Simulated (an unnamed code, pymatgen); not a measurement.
# Diffraction from V2CdSe4 with Cd on site 1 exchanged with V on site 3

Space group P-42m (no. 111), a = 5.5633 Å, c = 5.6570 Å.

```
site  atom       x       y       z
  1a    Cd       0       0       0
  4n    Se  0.7234  0.7234  0.2606
  2f     V       0     1/2     1/2
```

The structure is made up (other elements in a known structure type) and was relaxed with DFT (PBEsol) in that symmetry; it need not be stable.

Calculated pattern (pymatgen): kinematic powder X-ray diffraction, neutral independent atoms without anomalous dispersion, Lorentz-polarisation factor of an unpolarised beam without monochromator, isotropic B of 0.32 Å² (Cd), 0.29 Å² (Se) and 0.35 Å² (V).

Radiation: X-rays of λ = 0.4138 Å; lines of intensity 0.1 or more. Sites are counted in the order of the table. The series: Cd on site 1 exchanged with V on site 3. At x = 0.5 the mixed sites hold 0.5 Cd, 0.5 V (multiplicity 1); 0.75 V, 0.25 Cd (multiplicity 2), and the other members scale with x.

The cell is held, so positions stay and only intensities move (strongest line of each pattern = 100).

```
2θ (°)  hkl  x = 0   0.02   0.15    0.5
  4.19  001   <0.1    0.1    0.6    3.6
  4.26  100    4.7    4.5    3.4    1.1
  5.98  101   16.1   15.8   13.7    8.7
  6.03  110    0.2    0.2   <0.1    1.0
  7.35  111  100.0  100.0  100.0  100.0
  8.39  002    1.2    1.2    1.2    1.2
  8.53  200    1.7    1.7    1.7    1.7
  9.41  102   10.4   10.2    9.2    6.7
  9.51  201    0.4    0.4   <0.1    0.3
  9.54  210    9.7    9.6    8.6    6.3
 10.34  112    0.5    0.5    0.5    1.5
 10.43  211   12.9   12.7   11.7    9.4
 11.98  202   49.6   49.6   49.6   49.6
 12.08  220   22.9   22.9   22.9   22.9
 12.60  003    0.3    0.2    0.1   <0.1
 12.72  212    1.4    1.3    1.0    0.4
 12.79  221    0.2    0.2    0.3    0.9
 12.81  300    5.6    5.5    5.2    4.3
 13.31  103    1.5    1.5    1.2    0.7
 13.48  301    1.4    1.4    1.2    0.7
 13.51  310   <0.1   <0.1    0.1    0.7
 13.98  113   16.6   16.6   16.6   16.6
```

Among lines that reach an intensity of 2 and stay in both lists, at x = 0.5 100 falls most (4.7 to 1.1). Each list is scaled to its own strongest line, so a change of that line moves all others; ratios of lines are what counts.

The contrast between Cd and V is 25 electrons for X-rays and 5.25 fm for neutrons (4.87 and -0.3824 fm).

Q: Read x from I(111) = 100.00, I(100) = 2.59.

The ratio I(111)/I(100) runs 21.459 at 0, 22.371 at 0.02, 29.851 at 0.15, 88.496 at 0.5. The sample's 38.610 interpolates to 0.233 on a logarithmic scale of the ratio; the value used was 0.25.

Wall times in the study that this comes from, which may hold more runs than are used here (V2CdSe4), all on 4 threads of Arm Neoverse V1, shared host:

| program | run | level | atoms | k-mesh | cutoff | runs | wall time |
| --- | --- | --- | --- | --- | --- | --- | --- |
| pymatgen | X-ray powder pattern | – | – | – | – | 5 | 1.3 s each |
| unnamed code | cell relaxation | PBEsol, spin-polarised | 7 | 5×5×5 | 420 eV | 1 | 1.8 min |

[Logs are printed without paths, hosts, clocks, repeated set-up lines and the standing remarks that a program may print on its own settings, such as how far it seeks lower states.]

[A formula made up here can match a known compound.]
